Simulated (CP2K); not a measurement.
# Core excitations of 1,4-cyclohexadiene

Wanted: line positions and strengths at the C K edge of 1,4-cyclohexadiene.

Calculated with CP2K 2026.2; linear-response TDDFT with core-valence separation, all-electron GAPW.

## (1) The structure

Bond lengths: C1–C2 1.504 Å, C2–C3 1.343 Å, C3–C4 1.504 Å, C4–C5 1.504 Å, C1–C6 1.504 Å, C5–C6 1.343 Å, C1–H7 1.096 Å, C1–H8 1.096 Å, C2–H9 1.086 Å, C3–H10 1.086 Å, C4–H11 1.096 Å, C4–H12 1.096 Å, C5–H13 1.086 Å, C6–H14 1.086 Å. Angles: C1–C2–C3 123.2°, C1–C2–H9 117.0°, C3–C2–H9 119.7°, C2–C1–C6 113.5°, C2–C1–H7 108.9°, C2–C1–H8 108.9°, C6–C1–H7 108.9°, C6–C1–H8 108.9°, H7–C1–H8 107.6°, C2–C3–C4 123.2°, C2–C3–H10 119.7°, C4–C3–H10 117.0°, C3–C4–C5 113.5°, C3–C4–H11 108.9°.

## (2) Geometry

The start structure is a rough guess, built from the bonding pattern.

Input file run.inp:

```
&GLOBAL
  PROJECT mol
  RUN_TYPE GEO_OPT
  PRINT_LEVEL LOW
  PREFERRED_DIAG_LIBRARY SCALAPACK
&END GLOBAL
&MOTION
  &GEO_OPT
    OPTIMIZER BFGS
    MAX_ITER 60
    MAX_FORCE 6.0E-4
    MAX_DR 6.0E-3
    RMS_DR 3.0E-3
  &END GEO_OPT
&END MOTION
&FORCE_EVAL
  &DFT
    BASIS_SET_FILE_NAME BASIS_MOLOPT_UZH
    POTENTIAL_FILE_NAME POTENTIAL_UZH
    CHARGE 0
    &MGRID
      CUTOFF 320
      REL_CUTOFF 40
    &END MGRID
    &SCF
      EPS_SCF 1.0E-6
      MAX_SCF 60
    &END SCF
    &XC
      &XC_FUNCTIONAL PBE
      &END XC_FUNCTIONAL
    &END XC
  &END DFT
  &SUBSYS
    &CELL
      ABC 12 12 12
      PERIODIC XYZ
    &END CELL
    &TOPOLOGY
      &CENTER_COORDINATES
      &END CENTER_COORDINATES
    &END TOPOLOGY
    &COORD
      C     1.491800    0.109900    0.012100
      C     0.746700   -1.061000    0.590700
      C    -0.592700   -1.159700    0.579800
      C    -1.491800   -0.109900   -0.012100
      C    -0.746700    1.061000   -0.590700
      C     0.592700    1.159700   -0.579800
      H     2.173600   -0.252600   -0.765300
      H     2.100400    0.567400    0.800100
      H     1.341500   -1.854600    1.034200
      H    -1.071800   -2.032400    1.014500
      H    -2.100400   -0.567400   -0.800100
      H    -2.173600    0.252600    0.765300
      H    -1.341500    1.854600   -1.034200
      H     1.071800    2.032400   -1.014500
    &END COORD
    &KIND C
      BASIS_SET TZV2P-MOLOPT-PBE-GTH-q4
      POTENTIAL GTH-PBE-q4
    &END KIND
    &KIND H
      BASIS_SET TZV2P-MOLOPT-PBE-GTH-q1
      POTENTIAL GTH-PBE-q1
    &END KIND
  &END SUBSYS
&END FORCE_EVAL
```

Run with:

```
$ OMP_NUM_THREADS=2 cp2k.psmp -i run.inp -o run.out
```

Numbers of over 12 decimals in the logs are rounded to 6 here.

Output:

```text
 [... set-up and first SCF ...]
    13 DIIS/Diag.  0.72E-06    0.7     0.00000089       -38.8478482191 -4.26E-13
  *** SCF run converged in    13 steps ***
  Electronic density on regular grids:        -32.0000000000        0.0000000000
  Core density on regular grids:               31.9999999975       -0.0000000025
  Total charge density on r-space grids:       -0.0000000025
  Total charge density g-space grids:          -0.0000000025
  Overlap energy of the core charge distribution:               4.03894e-06
[...]
Total charge density on r-space grids:       -0.0000000024
  Total charge density g-space grids:          -0.0000000024
  Overlap energy of the core charge distribution:               3.66698e-06
  Self energy of the core charge distribution:                -91.240725
  Core Hamiltonian energy:                                     28.992287
  Hartree energy:                                              36.700722
  Exchange-correlation energy:                                -13.301222
  Total energy:                                               -38.848934
 ENERGY| Total FORCE_EVAL ( QS ) energy [hartree]            -38.848934
```

Run time: 48 s. Hardware: 2 threads of Arm Neoverse V2, shared host; peak memory 0.99 GiB.

The optimisation converged. Bond lengths (Å): C1–C2 1.503, C1–C6 1.504, C2–C3 1.339, C3–C4 1.504, C4–C5 1.503, C5–C6 1.339, C–H 1.093 to 1.107.

## (3) C K edge, PBEh(45%), aug-cc-pVDZ

One atom of each bonding pattern is excited: C1 (bonded to 2 C and 2 H), counted 2 times and C2 (bonded to 2 C and H), counted 4 times.

Input file run.inp:

```
&GLOBAL
  PROJECT mol
  RUN_TYPE ENERGY
  PRINT_LEVEL LOW
  PREFERRED_DIAG_LIBRARY SCALAPACK
&END GLOBAL
&FORCE_EVAL
  &DFT
    BASIS_SET_FILE_NAME EMSL_BASIS_SETS
    POTENTIAL_FILE_NAME POTENTIAL
    AUTO_BASIS RI_XAS MEDIUM
    CHARGE 0
    &MGRID
      CUTOFF 300
      REL_CUTOFF 50
      NGRIDS 5
    &END MGRID
    &QS
      METHOD GAPW
    &END QS
    &POISSON
      PERIODIC NONE
      PSOLVER WAVELET
    &END POISSON
    &SCF
      SCF_GUESS ATOMIC
      EPS_SCF 1.0E-07
      MAX_SCF 60
    &END SCF
    &XC
      &XC_FUNCTIONAL
        &HYB_GGA_XC_PBEH
          _BETA 0.45
        &END HYB_GGA_XC_PBEH
      &END XC_FUNCTIONAL
      &HF
        FRACTION 0.45
        &MEMORY
          MAX_MEMORY 6000
        &END MEMORY
      &END HF
    &END XC
    &XAS_TDP
      &DONOR_STATES
        DEFINE_EXCITED BY_INDEX
        ATOM_LIST 1 2
        STATE_TYPES 1s 1s
        N_SEARCH 6
        LOCALIZE
      &END DONOR_STATES
      TAMM_DANCOFF T
      N_EXCITED 30
      GRID C 150 200
      &KERNEL
        RI_REGION 3
        &XC_FUNCTIONAL
          &HYB_GGA_XC_PBEH
            _BETA 0.45
          &END HYB_GGA_XC_PBEH
        &END XC_FUNCTIONAL
        &EXACT_EXCHANGE
          FRACTION 0.45
        &END EXACT_EXCHANGE
      &END KERNEL
    &END XAS_TDP
    &LOCALIZE
    &END LOCALIZE
  &END DFT
  &SUBSYS
    &CELL
      ABC 13 13 13
      PERIODIC NONE
    &END CELL
    &TOPOLOGY
      &CENTER_COORDINATES
      &END CENTER_COORDINATES
    &END TOPOLOGY
    &COORD
      C     1.495854    0.111522    0.012644
      C     0.745605   -1.056635    0.589237
      C    -0.589795   -1.156722    0.576789
      C    -1.495854   -0.111522   -0.012644
      C    -0.745605    1.056635   -0.589237
      C     0.589795    1.156722   -0.576789
      H     2.212346   -0.241531   -0.753520
      H     2.140008    0.565907    0.789404
      H     1.339855   -1.857301    1.035944
      H    -1.066407   -2.036323    1.015986
      H    -2.140008   -0.565907   -0.789404
      H    -2.212346    0.241531    0.753520
      H    -1.339855    1.857301   -1.035944
      H     1.066407    2.036323   -1.015986
    &END COORD
    &KIND C
      BASIS_SET aug-cc-pVDZ
      POTENTIAL ALL
    &END KIND
    &KIND H
      BASIS_SET aug-cc-pVDZ
      POTENTIAL ALL
    &END KIND
  &END SUBSYS
&END FORCE_EVAL
```

Output:

```text
[banner, memory and clock lines left out]
 [... set-up lines ...]
 [... banner ...]
 TOTAL NUMBERS AND MAXIMUM NUMBERS
  Total number of            - Atomic kinds:                                   2
                             - Atoms:                                         14
                             - Shell sets:                                    88
                             - Shells:                                        94
                             - Primitive Cartesian functions:                158
                             - Cartesian basis functions:                    222
                             - Spherical basis functions:                    210
  Maximum angular momentum of the orbital basis functions:                     2
 SCF PARAMETERS         Density guess:                                    ATOMIC
                        max_scf:                                              60
                        max_scf_history:                                       0
                        max_diis:                                              4
                        eps_scf:                                        1.00E-07
                        eps_scf_history:                                0.00E+00
                        eps_diis:                                       1.00E-01
                        eps_eigval:                                     1.00E-05
                        level_shift [a.u.]:                             0.000000
                        Mixing method:                           DIRECT_P_MIXING
                        No outer SCF
 Extrapolation method: initial_guess
 Number of electrons:                                                         44
 Number of occupied orbitals:                                                 22
 Number of molecular orbitals:                                                22
 Number of orbital functions:                                                210
 Number of independent orbital functions:                                    210
 SCF WAVEFUNCTION OPTIMIZATION
  Step     Update method      Time    Convergence         Total energy    Change
     1 P_Mix/Diag. 0.40E+00   15.5     1.45124118      -235.0421270673 -2.35E+02
     2 P_Mix/Diag. 0.40E+00    2.9     0.88453918      -234.0542865398  9.88E-01
     3 P_Mix/Diag. 0.40E+00    2.9     0.54895077      -233.6152811796  4.39E-01
     4 P_Mix/Diag. 0.40E+00    2.9     0.33513677      -233.4109296401  2.04E-01
     5 P_Mix/Diag. 0.40E+00    2.9     0.20087594      -233.3102695998  1.01E-01
     6 P_Mix/Diag. 0.40E+00    2.9     0.11831667      -233.2580140744  5.23E-02
     7 P_Mix/Diag. 0.40E+00    2.9     0.06850335      -233.2296863043  2.83E-02
     8 DIIS/Diag.  0.16E-02    2.8     0.05745815      -233.2138186385  1.59E-02
     9 DIIS/Diag.  0.92E-04    2.8     0.00016565      -233.1917233365  2.21E-02
    10 DIIS/Diag.  0.13E-03    2.8     0.00039445      -233.1917232896  4.69E-08
    11 DIIS/Diag.  0.84E-04    2.8     0.00024237      -233.1917234043 -1.15E-07
    12 DIIS/Diag.  0.89E-05    2.9     0.00002184      -233.1917234297 -2.54E-08
    13 DIIS/Diag.  0.20E-05    2.8     0.00000656      -233.1917234300 -2.74E-10
    14 DIIS/Diag.  0.32E-06    2.8     0.00000071      -233.1917234300 -1.46E-11
    15 DIIS/Diag.  0.16E-06    2.8     0.00000026      -233.1917234300 -3.13E-13
    16 DIIS/Diag.  0.92E-07    2.8     0.00000005      -233.1917234300 -3.69E-13
  *** SCF run converged in    16 steps ***
  Electronic density on regular grids:        -32.7813435126       11.2186564874
  Core density on regular grids:               44.0000000000       -0.0000000000
  Hard and soft densities (Lebedev):         -247.5445878635     -236.3259310265
  Total Rho_soft + Rho1_hard - Rho1_soft      -44.0000003497
  Total charge density (r-space):              -0.0000003497
  Total Rho_soft + Rho0_soft (g-space):        -0.0000004133
  Overlap energy of the core charge distribution:               1.42261e-05
  Self energy of the core charge distribution:               -185.960271
  Core Hamiltonian energy:                                    -40.139447
  Hartree energy:                                              75.986409
  Exchange-correlation energy:                                 -8.154468
  Hartree-Fock Exchange energy:                               -15.266210
  GAPW| Exc from hard and soft atomic rho1:                   -11.849930
  GAPW| local Eh = 1 center integrals:                        -47.807821
  Total energy:                                              -233.191723
  !===========================================================================!
  !                              XAS TDP                                      !
  !    Starting TDDFPT driven X-rays absorption spectroscopy calculations     !
  !===========================================================================!
  # Create and initialize the XAS_TDP environment
 LOCALIZE| The spread relative to a set of orbitals is computed
 LOCALIZE| Orbitals to be localized: Those with index between          1 and        6
 LOCALIZE| Spread defined by the Berry phase operator
 LOCALIZE| Optimal unitary transformation generated by Jacobi algorithm
  XAS_TDP| Reference calculation: Restricted Closed-Shell Kohn-Sham
  XAS_TDP| Tamm-Dancoff Approximation (TDA): On
  XAS_TDP| Transition Dipole Representation: VELOCITY
  XAS_TDP| EPS_PGF_XAS: 1.0E-05 (= EPS_PGF_ORB)
  XAS_TDP| EPS_FILTER: 1.0E-10
  XAS_TDP| Radial Grid(s) Info: Kind,  na,  nr
                                   C, 150, 200
  XAS_TDP| RI Region's Radius:  3.00 Ang
  XAS_TDP| XC Kernel Functional(s) used for the kernel:
 [... set-up lines ...]
  XAS_TDP| Exact Exchange Kernel: Yes
  EXACT_EXCHANGE| Scale: 0.450
  EXACT_EXCHANGE| Potential : Coulomb
  EXACT_EXCHANGE| EPS_SCREENING: 1.0E-08
  XAS_TDP| Overlap matrix occupation:  1.00
  # Localizing core orbitals for better identification
    Spread Functional     sum_in -w_i ln(|z_in|^2)    sum_in w_i(1-|z_in|^2)
                          sum_in w_i(1-|z_in|^2)/n
    Initial Spread (Berry) :                48.1984822578       40.8571616878
                                             6.8095269480
    Localization by iterative Jacobi rotation
    Localization  for spin   1 converged in      4 iterations
    Spread Functional     sum_in -w_i ln(|z_in|^2)    sum_in w_i(1-|z_in|^2)
                          sum_in w_i(1-|z_in|^2)/n
    Total Spread (Berry) :                   0.5905699563        0.5899366630
                                             0.0983227772
  # Diagonalize localized MOs wrt the KS matrix in the subspace of each excited
    atom for better donor state identification.
  # Assign the relevant subset of the    6  lowest energy MOs to excited atoms
                    Associated    Associated        Distance to   MO spread (Ang^2)
  Spin  MO index    atom index     atom kind    MO center (Ang)   -w_i ln(|z_ij|^2)
     1         1             1             C          3.091E-06           2.756E-02
     1         6             2             C          7.737E-06           2.756E-02
  # Integrating the xc kernel on the atomic grids ...
      Excited atom, natoms in RI_REGION:
                 1                    9
                 2                   10
  # Computing the RI 3-center Coulomb integrals ...
  # Computing the RI 3-center Exchange integrals for batch    1(/   1) of 2 atoms of kind: C
  # Start of calculations for donor state of type 1s for atom   1 of kind C
    The following localized MO(s) have been associated with the donor state(s)
    based on the overlap with the components of a minimal STO basis:
                                             Spin   MO index     overlap(sum)
                                                1          1          0.98641
    The next best overlap for spin 1 is 0.00000 for MO with index    1
    Mulliken population analysis retricted to the associated MO(s) yields:
                                                  Spin  MO index     charge
                                                     1         1      0.986
    Calculations done:
    First singlet XAS excitation energy (eV):                283.935372
  # Start of calculations for donor state of type 1s for atom   2 of kind C
    The following localized MO(s) have been associated with the donor state(s)
    based on the overlap with the components of a minimal STO basis:
                                             Spin   MO index     overlap(sum)
                                                1          6          0.98052
    The next best overlap for spin 1 is 0.00000 for MO with index    1
    Mulliken population analysis retricted to the associated MO(s) yields:
                                                  Spin  MO index     charge
                                                     1         6      0.979
    Calculations done:
    First singlet XAS excitation energy (eV):                281.337346
  !===========================================================================!
  !     End of TDDFPT driven X-rays absorption spectroscopy calculations      !
  !===========================================================================!
 ENERGY| Total FORCE_EVAL ( QS ) energy [hartree]           -233.191723
```

Elapsed: 67 s, on 2 threads; peak memory 2.3 GiB; 2.1 min of CPU time.

210 basis functions. The leading line of an atom is its first one with 35 % of the strongest within 2.5 eV of its lowest line over the strength cut. The first lines with a strength over 0.0015, states within 0.01 eV together:

```tsv
atom	energy (eV)	states	strength, one atom
C1 (bonded to 2 C and 2 H), 2 alike	283.97	1	0.0091
	284.37	1	0.0108
	284.96	1	0.0098
	285.15	1	0.0021
	285.74	1	0.0016
	286.00	1	0.0024
	286.63	1	0.0026
C2 (bonded to 2 C and H), 4 alike	281.34	1	0.0528
	283.94	1	0.0090
	284.89	1	0.0039
	285.88	2	0.0023
	286.62	1	0.0029
	286.68	1	0.0077
	287.00	1	0.0037
```

On this uncorrected scale the thresholds (GW2X ionisation energy less its shift, from the run below) lie at C1 286.0 and C2 285.8 eV; lines above them are discretised continuum.

Broadened with Gaussians of full width 0.5 eV, alike atoms added (oscillator strength per eV; rows of zeros left out):

```tsv
E (eV)	sum	C1	C2
280.75	0.009	0.000	0.009
281.00	0.113	0.000	0.113
281.25	0.364	0.000	0.364
281.50	0.295	0.000	0.295
281.75	0.061	0.000	0.061
282.00	0.003	0.000	0.003
283.50	0.011	0.003	0.008
283.75	0.066	0.021	0.045
284.00	0.108	0.043	0.065
284.25	0.073	0.049	0.024
284.50	0.047	0.038	0.009
284.75	0.062	0.032	0.030
285.00	0.078	0.043	0.035
285.25	0.035	0.022	0.013
285.50	0.018	0.007	0.011
285.75	0.031	0.012	0.019
286.00	0.031	0.014	0.017
286.25	0.030	0.008	0.022
286.50	0.086	0.015	0.071
286.75	0.138	0.046	0.092
287.00	0.150	0.094	0.056
287.25	0.156	0.114	0.042
287.50	0.170	0.103	0.066
287.75	0.157	0.081	0.076
288.00	0.086	0.040	0.047
288.25	0.093	0.055	0.038
288.50	0.177	0.120	0.057
288.75	0.191	0.093	0.098
289.00	0.123	0.035	0.088
```

## (4) GW2X correction, C K edge

Changed: GW2X switched on. The orbitals of the earlier run with this functional and basis are copied in, so most of the SCF is skipped.

run.inp, as its differences from that of step 3:

```diff
@@ -25,3 +25,3 @@
     &SCF
-      SCF_GUESS ATOMIC
+      SCF_GUESS RESTART
       EPS_SCF 1.0E-07
@@ -64,2 +64,4 @@
       &END KERNEL
+      &GW2X
+      &END GW2X
     &END XAS_TDP
```

Output:

```text
 [... SCF ...]
 Total energy:                                              -233.191723
 [...]
  # Start of calculations for donor state of type 1s for atom   1 of kind C
    The following localized MO(s) have been associated with the donor state(s)
    based on the overlap with the components of a minimal STO basis:
                                             Spin   MO index     overlap(sum)
                                                1          1          0.98641
    The next best overlap for spin 1 is 0.00000 for MO with index    1
    Mulliken population analysis retricted to the associated MO(s) yields:
                                                  Spin  MO index     charge
                                                     1         1      0.986
    - GW2X correction for donor MO with spin  1 and MO index    1:
                             iteration                convergence (eV)
                                     1                       11.526237
                                     2                        1.523828
                                     3                        0.012240
                                     4                        0.000001
      Final GW2X shift for this donor MO (eV):   6.025738
    Calculations done:
    First singlet XAS excitation energy (eV):                289.961108
    Ionization potentials for XPS (GW2X):                    291.990711
  # Start of calculations for donor state of type 1s for atom   2 of kind C
    The following localized MO(s) have been associated with the donor state(s)
    based on the overlap with the components of a minimal STO basis:
                                             Spin   MO index     overlap(sum)
                                                1          6          0.98052
    The next best overlap for spin 1 is 0.00000 for MO with index    1
    Mulliken population analysis retricted to the associated MO(s) yields:
                                                  Spin  MO index     charge
                                                     1         6      0.979
    - GW2X correction for donor MO with spin  1 and MO index    6:
                             iteration                convergence (eV)
                                     1                       11.261932
                                     2                        1.911654
                                     3                        0.022652
                                     4                        0.000003
      Final GW2X shift for this donor MO (eV):   5.907199
    Calculations done:
    First singlet XAS excitation energy (eV):                287.244545
    Ionization potentials for XPS (GW2X):                    291.720472
  !===========================================================================!
  !     End of TDDFPT driven X-rays absorption spectroscopy calculations      !
  !===========================================================================!
 ENERGY| Total FORCE_EVAL ( QS ) energy [hartree]           -231.846026
```

It took 27 s on 2 threads; peak memory 2.4 GiB.

The closing ENERGY line (-231.846 Ha) differs from the SCF total energy (-233.192 Ha); it is printed after the GW2X step and isn't used here.

Against PBEh(45%) in aug-cc-pVDZ, the leading lines move by +6.03 eV (C1, to 290.00) and +5.91 eV (C2, to 287.25).

```tsv
atom	GW2X shift (eV)	core ionisation energy (eV)	leading line (eV)	term value (eV)
C1	6.03	291.99	290.00	1.99
C2	5.91	291.72	287.25	4.47
```

[end of part 1 of 2]

[Banner, clock and machine lines of the logs are left out without a mark of their own.]

[Logs are printed without paths, hosts, clocks, repeated set-up lines and the standing remarks that a program may print on its own settings, such as how far it seeks lower states.]

[Hosts, paths, dates, database ids (printed as entryN), source tags and the programs' standing remarks are cut or masked in the printed files.]
